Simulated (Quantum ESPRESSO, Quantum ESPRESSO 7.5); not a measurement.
## TlBr (caesium chloride type): gap and tunnelling decay against the lattice constant

Wanted: energy, gap and decay constants of TlBr (caesium chloride type) over a range of lattice constants.

Main program and level: Quantum ESPRESSO 7.5; plane-wave DFT, PBE, GBRV ultrasoft pseudopotentials.

Most raw output is cut from this account.

## 1. Starting point

It takes space group Pm-3m (No. 221, cubic). The conventional cell has a = 3.892 Å, b = 3.892 Å, c = 3.892 Å, α = 90.00°, β = 90.00°, γ = 90.00°. Nearest to Tl lie 8 Br at 3.37 Å. Nearest to Br lie 8 Tl at 3.37 Å. Farther neighbours and most contacts between anions are not listed.

## 2. SCF with pw.x, a = 3.892 Å

pwcond needs a cell whose third axis lies along the current and stands perpendicular to the other two.

The input, a0.scf.in:

```
&control
  prefix = 'a0.scf'
  outdir = './out'
  pseudo_dir = './pseudo'
  calculation = 'scf'
  tprnfor = .true.
/
&system
  ibrav = 0
  nat = 2
  ntyp = 2
  ecutwfc = 40
  ecutrho = 200
  occupations = 'fixed'
  nbnd = 14
/
&electrons
  conv_thr = 1e-09
  mixing_beta = 0.6
  electron_maxstep = 120
/
ATOMIC_SPECIES
  Tl  204.3800  tl_pbe_v1.2.uspp.F.UPF
  Br  79.9040  br_pbe_v1.4.uspp.F.UPF
CELL_PARAMETERS angstrom
  3.89200000000000 0.00000000000000 0.00000000000000
  0.00000000000000 3.89200000000000 0.00000000000000
  0.00000000000000 0.00000000000000 3.89200000000000
ATOMIC_POSITIONS crystal
  Tl  0.000000000000 0.000000000000 0.000000000000
  Br  0.500000000000 0.500000000000 0.500000000000
K_POINTS automatic
  6 6 6 0 0 0
```

The run is started by

```sh
$ OMP_NUM_THREADS=1 mpirun -n 2 pw.x -nk 2 -in a0.scf.in > a0.scf.out
```

Run time: 5.1 s. Hardware: 2 MPI ranks of Intel Xeon Platinum 8375C at 2.90GHz (Ice Lake), shared host; peak memory 0.18 GiB; 9.9 s of CPU time.

This step gave:

* free energy: -2611.3295 eV
* valence top, on the run's zero: 6.254 eV
* conduction bottom, on the run's zero: 7.925 eV
* gap by band count: 1.671 eV

## 3. Complex band structure, a = 3.892 Å

ikind = 0 solves one period of the crystal for all kz, real and complex, at each energy and k across. ewind and epsproj trim the two-dimensional plane-wave basis; nz1 sets the subslabs.

The input, a0.cbs.in:

```
&inputcond
  outdir = './out'
  prefixl = 'a0.scf'
  band_file = 'a0.cbs'
  ikind = 0
  ewind = 4.0
  epsproj = 1e-05
  nz1 = 7
  energy0 = 6.5
  denergy = -0.25
/
3
  0.00000000 0.00000000 1.00000000
  0.50000000 0.00000000 1.00000000
  0.50000000 0.50000000 1.00000000
31
```

The run is started by

```sh
$ OMP_NUM_THREADS=1 mpirun -n 2 pwcond.x -in a0.cbs.in > a0.cbs.out
```

Wall time 51 s (2 MPI ranks); peak memory 0.16 GiB; 1.7 min of CPU time.

Numbers from this step:

```
peak of the smallest κ at the zone centre : 0.134 Å⁻¹
energy of the peak at the zone centre     : 0.75 eV
peak of the smallest κ at (1/2, 0)        : 0.19 Å⁻¹
peak of the smallest κ at (1/2, 1/2)      : 0.295 Å⁻¹
```

K across = (0, 0) in the cell's reciprocal vectors; values within 0.0025 1/Å of each other count once, columns are sorted by size at each energy, a dash where no further value was kept. Table of Im kz of the slowest decaying states by energy, zero at the highest filled level of the SCF mesh:

```
energy (eV)  decay 1 (Å⁻¹)  decay 2 (Å⁻¹)  decay 3 (Å⁻¹)
      -1.00          0.121          0.541           1.45
      -0.75          0.308          0.545           1.45
      -0.50          0.393          0.549           1.44
      -0.25          0.448          0.551           1.42
       0.00          0.008          0.486          0.552
       0.25          0.103          0.514          0.552
       0.50          0.127          0.534          0.551
       0.75          0.134          0.548           1.37
       1.00          0.129          0.547          0.558
       1.25          0.111          0.544          0.564
       1.50          0.076           0.54          0.567
       1.75          0.535          0.567           1.31
       2.00          0.529          0.564           1.30
       2.25          0.523          0.559           1.29
       2.50          0.516          0.552           1.27
       3.00            0.5           0.53           1.24
       3.25          0.491          0.516           1.22
       3.50          0.481          0.499           1.17
       3.75           0.47          0.479           1.13
       4.00          0.457           1.08           1.18
       4.25           0.43          0.445           1.02
       4.50            0.4          0.432          0.973
       4.75          0.363          0.417          0.918
       5.00          0.319          0.401           0.86
       5.25          0.264          0.384          0.799
       5.50          0.185          0.365          0.734
       5.75          0.345          0.662           1.04
       6.00          0.322          0.582           1.02
       6.25          0.298          0.488           1.00
       6.50           0.27          0.369           0.98
```

K across = (1/2, 0) in the cell's reciprocal vectors; values within 0.0025 1/Å of each other count once, columns are sorted by size at each energy, a dash where no further value was kept. Table of Im kz of the slowest decaying states by energy, zero at the highest filled level of the SCF mesh:

```
energy (eV)  decay 1 (Å⁻¹)  decay 2 (Å⁻¹)  decay 3 (Å⁻¹)
      -1.00          0.047           1.05           1.06
      -0.75          0.121           0.63           1.03
      -0.50          0.155          0.782           1.01
      -0.25          0.176          0.859          0.996
       0.00          0.005          0.187          0.907
       0.25          0.166          0.192          0.938
       0.50           0.19          0.232          0.936
       0.75          0.181          0.282          0.914
       1.00          0.165          0.324          0.893
       1.25          0.139           0.36           0.87
       1.50          0.094          0.394          0.848
       1.75          0.426          0.824           0.86
       2.00          0.458          0.801          0.836
       2.25          0.492          0.777          0.812
       2.50          0.531          0.753          0.786
       2.75           0.58           0.73          0.758
       3.00          0.665          0.706          0.729
       3.25          0.682          0.698          0.759
       3.50          0.658          0.665          0.718
       3.75           0.63          0.635          0.674
       4.00          0.592          0.611          0.626
       4.25           0.55          0.573          0.588
       4.50          0.504           0.51          0.565
       4.75          0.421          0.452          0.542
       5.00          0.067          0.392          0.518
       5.25          0.132          0.319          0.494
       5.50          0.165          0.221          0.469
       5.75          0.059          0.185          0.444
       6.00          0.168          0.196          0.417
       6.25            0.2          0.213          0.388
       6.50          0.197          0.239          0.356
```

K across = (1/2, 1/2) in the cell's reciprocal vectors; values within 0.0025 1/Å of each other count once, columns are sorted by size at each energy, a dash where no further value was kept. Im kz of the slowest decaying states against energy, zero at the highest filled level of the SCF mesh:

```
energy (eV)  decay 1 (Å⁻¹)  decay 2 (Å⁻¹)  decay 3 (Å⁻¹)
      -1.00           0.31          0.325           1.56
      -0.75          0.176          0.309          0.333
      -0.25          0.295          0.298          0.333
       0.00          0.288          0.326          0.329
       0.50          0.258          0.299          0.376
       0.75          0.238          0.279          0.393
       1.25          0.182          0.217          0.416
       1.50          0.141          0.169          0.423
       1.75          0.075           0.09          0.429
       2.25          0.434           1.42           1.55
       2.50          0.435           1.40           1.55
       3.00          0.432           1.38           1.53
       3.25          0.429           1.36           1.53
       3.75          0.418           1.34           1.51
       4.00          0.411           1.32           1.50
       4.25          0.403           1.31           1.50
       4.75          0.383           1.28           1.48
       5.00           0.07          0.371           1.27
       5.50          0.181          0.342           1.23
       5.75           0.21          0.325           1.22
       6.25          0.249          0.286           1.18
       6.50          0.262           1.17           1.42
```

## 4. SCF with pw.x, a = 4.016 Å

a1.scf.in, as its differences from the input of step 2:

```diff
@@ -1,3 +1,3 @@
 &control
-  prefix = 'a0.scf'
+  prefix = 'a1.scf'
   outdir = './out'
@@ -25,5 +25,5 @@
 CELL_PARAMETERS angstrom
-  3.89200000000000 0.00000000000000 0.00000000000000
-  0.00000000000000 3.89200000000000 0.00000000000000
-  0.00000000000000 0.00000000000000 3.89200000000000
+  4.01600000000000 0.00000000000000 0.00000000000000
+  0.00000000000000 4.01600000000000 0.00000000000000
+  0.00000000000000 0.00000000000000 4.01600000000000
 ATOMIC_POSITIONS crystal
```

The run is started by

```sh
$ OMP_NUM_THREADS=1 mpirun -n 2 pw.x -nk 2 -in a1.scf.in > a1.scf.out
```

Wall time 5.1 s (2 MPI ranks); peak memory 0.19 GiB; 9.9 s of CPU time.

This step gave:

- free energy: -2611.3944 eV
- valence top, on the run's zero: 4.922 eV
- conduction bottom, on the run's zero: 6.855 eV
- gap by band count: 1.933 eV

## 5. Complex bands with pwcond.x, a = 4.016 Å

a1.cbs.in, as its differences from the input of step 3:

```diff
@@ -2,4 +2,4 @@
   outdir = './out'
-  prefixl = 'a0.scf'
-  band_file = 'a0.cbs'
+  prefixl = 'a1.scf'
+  band_file = 'a1.cbs'
   ikind = 0
```

The run is started by

```sh
$ OMP_NUM_THREADS=1 mpirun -n 2 pwcond.x -in a1.cbs.in > a1.cbs.out
```

The job ended after 56 s (2 MPI ranks; peak memory 0.16 GiB; 1.9 min of CPU time).

This step gave:

| Item | Value |
| --- | --- |
| peak of the smallest κ at the zone centre | 0.163 Å⁻¹ |
| peak of the smallest κ at (1/2, 0) | 0.201 Å⁻¹ |
| peak of the smallest κ at (1/2, 1/2) | 0.323 Å⁻¹ |

K across = (0, 0) in the cell's reciprocal vectors; values within 0.0025 1/Å of each other count once, columns are sorted by size at each energy, a dash where no further value was kept. Table of Im kz of the slowest decaying states by energy, zero at the highest filled level of the SCF mesh:

```
energy (eV)  decay 1 (Å⁻¹)  decay 2 (Å⁻¹)  decay 3 (Å⁻¹)
      -1.00          0.464           1.47           1.49
      -0.75          0.493           1.45           1.49
      -0.50          0.288          0.511           1.44
      -0.25          0.393          0.523           1.43
       0.00          0.009          0.456          0.531
       0.25          0.122          0.498          0.537
       0.50          0.152          0.528          0.541
       0.75          0.163          0.543          0.549
       1.00          0.162          0.544          0.565
       1.25          0.151          0.543          0.575
       1.50          0.128          0.542          0.581
       1.75          0.088          0.539          0.583
       2.00          0.536          0.583           1.30
       2.25          0.531           0.58           1.29
       2.50          0.526          0.574           1.27
       2.75           0.52          0.565           1.26
       3.00          0.513          0.554           1.24
       3.25          0.505          0.541           1.21
       3.50          0.496          0.525           1.17
       3.75          0.486          0.506           1.12
       4.00          0.476          0.484           1.08
       4.25          0.458          0.464           1.03
       4.50          0.428          0.452          0.983
       4.75          0.393          0.439          0.934
       5.00           0.35          0.424          0.882
       5.25          0.295          0.409          0.828
       5.50           0.22          0.392          0.771
       5.75          0.072          0.374          0.709
       6.00          0.355          0.641           1.01
       6.25          0.333          0.566          0.987
       6.50          0.311          0.478          0.963
```

## 6. SCF with pw.x, a = 4.14 Å

a2.scf.in, as its differences from the input of step 4:

```diff
@@ -1,3 +1,3 @@
 &control
-  prefix = 'a1.scf'
+  prefix = 'a2.scf'
   outdir = './out'
@@ -25,5 +25,5 @@
 CELL_PARAMETERS angstrom
-  4.01600000000000 0.00000000000000 0.00000000000000
-  0.00000000000000 4.01600000000000 0.00000000000000
-  0.00000000000000 0.00000000000000 4.01600000000000
+  4.14000000000000 0.00000000000000 0.00000000000000
+  0.00000000000000 4.14000000000000 0.00000000000000
+  0.00000000000000 0.00000000000000 4.14000000000000
 ATOMIC_POSITIONS crystal
```

The run is started by

```sh
$ OMP_NUM_THREADS=1 mpirun -n 2 pw.x -nk 2 -in a2.scf.in > a2.scf.out
```

Elapsed: 4.9 s, on 2 MPI ranks; peak memory 0.2 GiB.

Read from the output:

```
free energy                          : -2611.3818 eV
valence top, on the run's zero       : 3.787 eV
conduction bottom, on the run's zero : 5.927 eV
gap by band count                    : 2.140 eV
```

The run needed 10 iterations to bring the estimated error under 1e-09 Ry.

## 7. Complex band structure, a = 4.14 Å

a2.cbs.in, as its differences from the input of step 5:

```diff
@@ -2,4 +2,4 @@
   outdir = './out'
-  prefixl = 'a1.scf'
-  band_file = 'a1.cbs'
+  prefixl = 'a2.scf'
+  band_file = 'a2.cbs'
   ikind = 0
```

The run is started by

```sh
$ OMP_NUM_THREADS=1 mpirun -n 2 pwcond.x -in a2.cbs.in > a2.cbs.out
```

Elapsed: 61 s, on 2 MPI ranks; peak memory 0.17 GiB; 2 min of CPU time.

Numbers from this step:

| Property | Result |
| --- | --- |
| peak of the smallest κ at the zone centre | 0.192 Å⁻¹ |
| energy of the peak at the zone centre | 1 eV |
| peak of the smallest κ at (1/2, 0) | 0.211 Å⁻¹ |
| peak of the smallest κ at (1/2, 1/2) | 0.336 Å⁻¹ |

K across = (0, 0) in the cell's reciprocal vectors; values within 0.0025 1/Å of each other count once, columns are sorted by size at each energy, a dash where no further value was kept. Table of Im kz of the slowest decaying states by energy, zero at the highest filled level of the SCF mesh:

```
energy (eV)  decay 1 (Å⁻¹)  decay 2 (Å⁻¹)  decay 3 (Å⁻¹)
      -1.00          0.323           0.33           1.47
      -0.75          0.378           1.46           1.52
      -0.50          0.448           1.45           1.52
      -0.25          0.293           0.48           1.43
       0.00          0.011          0.408          0.501
       0.25          0.142          0.473          0.515
       0.50          0.177          0.516          0.525
       0.75          0.191          0.532          0.546
       1.00          0.192          0.536          0.567
       1.25          0.183          0.539          0.582
       1.50          0.165           0.54          0.591
       1.75          0.135           0.54          0.596
       2.00          0.085          0.538          0.597
       2.25          0.535          0.596           1.28
       2.50          0.532          0.591           1.27
       3.00          0.521          0.573           1.24
       3.25          0.514          0.561           1.20
       3.50          0.506          0.545           1.16
       3.75          0.498          0.526           1.12
       4.00          0.488          0.504           1.07
       4.25          0.478           1.03           1.14
       4.50          0.448          0.466          0.987
       4.75          0.411          0.453          0.941
       5.00          0.366           0.44          0.894
       5.25          0.309          0.425          0.844
       5.50          0.227          0.409          0.791
       5.75          0.036          0.392          0.735
       6.00          0.374          0.674           0.99
       6.25          0.353          0.608          0.964
       6.50          0.332          0.533          0.937
```

K across = (1/2, 0) in the cell's reciprocal vectors; values within 0.0025 1/Å of each other count once, columns are sorted by size at each energy, a dash where no further value was kept. The Im kz of the slowest decaying states by energy, zero at the highest filled level of the SCF mesh:

```
energy (eV)  decay 1 (Å⁻¹)  decay 2 (Å⁻¹)  decay 3 (Å⁻¹)
      -1.00          0.868            1.1           1.12
      -0.75          0.715           1.08           1.10
      -0.50          0.387           1.06           1.08
      -0.25          0.115          0.454           1.05
       0.00          0.006          0.163          0.677
       0.25           0.19          0.773           1.01
       0.50          0.205           0.27          0.831
       0.75          0.211          0.329          0.868
       1.00          0.209           0.38          0.894
       1.25          0.199          0.428          0.912
       1.50          0.181          0.475          0.902
       1.75           0.15          0.526          0.879
       2.00          0.095           0.59          0.856
       2.25          0.755          0.834          0.859
       2.50          0.732          0.811          0.833
       2.75          0.707          0.788          0.805
       3.00          0.681          0.765          0.775
       3.25          0.652          0.742          0.927
       3.50          0.622          0.709          0.719
       3.75          0.587          0.673          0.697
       4.00          0.548          0.634          0.675
       4.25            0.5          0.591          0.653
       4.50          0.436          0.544          0.631
       4.75          0.019          0.491          0.537
       5.00          0.128           0.43          0.586
       5.25          0.171          0.355          0.567
       5.50          0.197          0.255          0.545
       5.75          0.039          0.213          0.522
       6.00          0.146          0.221          0.499
       6.25          0.192          0.223          0.475
       6.50          0.219          0.449          0.599
```

K across = (1/2, 1/2) in the cell's reciprocal vectors; values within 0.0025 1/Å of each other count once, columns are sorted by size at each energy, a dash where no further value was kept. The Im kz of the slowest decaying states by energy, zero at the highest filled level of the SCF mesh:

```
energy (eV)  decay 1 (Å⁻¹)  decay 2 (Å⁻¹)  decay 3 (Å⁻¹)
      -1.00          0.251          0.389           1.56
      -0.75          0.302          0.389           1.55
      -0.25          0.138          0.352          0.382
       0.00          0.239          0.362          0.374
       0.50          0.336           0.35          0.364
       0.75          0.335          0.357          0.366
       1.25          0.295          0.328          0.406
       1.50          0.269          0.305          0.419
       1.75          0.239          0.275          0.429
       2.25          0.153          0.182          0.442
       2.50          0.072          0.087          0.445
       3.00          0.446           1.36           1.56
       3.25          0.444           1.35           1.56
       3.75          0.436           1.32           1.54
       4.00           0.43           1.30           1.53
       4.25          0.423           1.29           1.52
       4.75          0.019          0.404           1.25
       5.00          0.147          0.392           1.24
       5.50          0.237          0.365           1.20
       5.75          0.265          0.348           1.18
       6.25          0.304          0.309           1.14
       6.50          0.285          0.317           1.12
```

## 8. Ground state, a = 4.264 Å

a3.scf.in, as its differences from the input of step 6:

```diff
@@ -1,3 +1,3 @@
 &control
-  prefix = 'a2.scf'
+  prefix = 'a3.scf'
   outdir = './out'
@@ -25,5 +25,5 @@
 CELL_PARAMETERS angstrom
-  4.14000000000000 0.00000000000000 0.00000000000000
-  0.00000000000000 4.14000000000000 0.00000000000000
-  0.00000000000000 0.00000000000000 4.14000000000000
+  4.26400000000000 0.00000000000000 0.00000000000000
+  0.00000000000000 4.26400000000000 0.00000000000000
+  0.00000000000000 0.00000000000000 4.26400000000000
 ATOMIC_POSITIONS crystal
```

The run is started by

```sh
$ OMP_NUM_THREADS=1 mpirun -n 2 pw.x -nk 2 -in a3.scf.in > a3.scf.out
```

Run time: 6.6 s. Hardware: 2 MPI ranks; peak memory 0.2 GiB.

Read from the output:

* free energy: -2611.3158 eV
* valence top, on the run's zero: 2.830 eV
* conduction bottom, on the run's zero: 5.116 eV
* gap by band count: 2.286 eV

(Continued in part 2 of 2.)

[Logs are printed without paths, hosts, clocks, repeated set-up lines and the standing remarks that a program may print on its own settings, such as how far it seeks lower states.]

[Hosts, paths, dates, database ids (printed as entryN), source tags and the programs' standing remarks are cut or masked in the printed files.]

[Maps of the electrostatic potential energy from the unnamed code leave out the sawtooth potential of an applied field or a dipole correction, so their vacuum need not be flat; planar profiles and work functions include it.]
